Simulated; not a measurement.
## SiPb (model cell, started as zinc blende): vibrational entropy S against temperature, fitted and tested on a withheld row

System: SiPb (model cell, started as zinc blende), 1 Pb and 1 Si in the cell, space group F-43m. Cell as run: a = 4.337, b = 4.337, c = 4.337 Å, angles 60.0, 60.0, 60.0°, 2 atoms. From the study “Lattice dynamics of SiPb (model cell, started as zinc blende)”.

Method: DFT LDA, scalar-relativistic, plane waves, PAW. Settings shared by all rows: cutoff 420 eV, 12×12×12 k-mesh, 4×4×4 q-mesh, Methfessel-Paxton occupations, smearing width 0.15 eV. The program's warnings: eigensolver not converged and phonon interpolation lacks quadrupole term. Spin-orbit coupling is left out, which can matter for the heavy elements here. A phonon run warned that its eigensolver left some bands unconverged in a pass. The starting cell was built on a prototype and not taken from a measurement, so the phase need not exist. These are harmonic frequencies at zero temperature: anharmonic shifts, linewidths and thermal expansion are left out.

Harmonic thermodynamic functions per atom, from the density of states. Interpolated from a 4×4×4 q mesh.

The table, with one value held back:

| temperature (K) | vibrational entropy S (J/mol-atom/K) |
| --- | --- |
| 0 | 0.00 |
| 50 | 8.04 |
| 100 | 16.37 |
| 200 | 28.89 |
| 300 | 37.81 |
| 400 | ? |
| 500 | 49.89 |
| 600 | 54.32 |
| 700 | 58.09 |
| 800 | 61.38 |
| 900 | 64.28 |
| 1000 | 66.89 |

Fit the rows given and predict the vibrational entropy S at temperature = 400 K.

**Law.** At high temperature the harmonic entropy is S = 3R [ln(T/θ₀) + 1] + b/T², with kθ₀ the geometric mean of ħω, so S − 3R ln T is a straight line in 1/T² (3R = 24.943 J/(mol K), T in K). Only rows from 300 K up are used. In symbols, S − 3R ln T = c0 + c1 (10⁴/T²), with vibrational entropy S in J/mol-atom/K.

**Fit.** Least squares on 7 rows: the means are 0.0338953 for 10⁴/T² and -105.187 for S − 3R ln T; the sums about the means are Sxx = 0.00758787 and Sxy = 0.0714478. So c1 = Sxy/Sxx = 9.4161 and c0 = -105.187 − c1 × 0.0338953 = -105.506.

```
temperature (K)    10⁴/T²  S − 3R ln T  computed     fit  computed − fit
            300   0.11111    -104.4617     37.81  37.812          -0.002
            500      0.04    -105.1235     49.89  49.884           0.006
            600  0.027778    -105.2412     54.32  54.317           0.003
            700  0.020408    -105.3162     58.09  58.092          -0.002
            800  0.015625    -105.3569     61.38  61.378           0.002
            900  0.012346    -105.3949     64.28  64.285          -0.005
           1000      0.01    -105.4129     66.89  66.891          -0.001
```

The intercept is 3R (1 − ln θ₀), so θ₀ = exp(1 − c0/3R) = 187 K, or 130 cm⁻¹.

**Prediction.** At temperature = 400 K, 10⁴/T² = 0.0625, the fit gives S − 3R ln T = -104.9175, so the law predicts 44.530 J/mol-atom/K. The computed value is 44.54 J/mol-atom/K, 0.010 above the prediction (under 0.1 % of it). The row lies between fitted rows, so this is an interpolation.

The run (DFPT phonons, LDA, SiPb, 2 atoms, k-mesh 12×12×12, cutoff 420 eV, q-mesh 4×4×4) took 10 min on 4 threads of Arm Neoverse N1, shared host.

[Logs are printed without paths, hosts, clocks, repeated set-up lines and the standing remarks that a program may print on its own settings, such as how far it seeks lower states.]

[Hosts, paths, dates, database ids (printed as entryN), source tags and the programs' standing remarks are cut or masked in the printed files.]
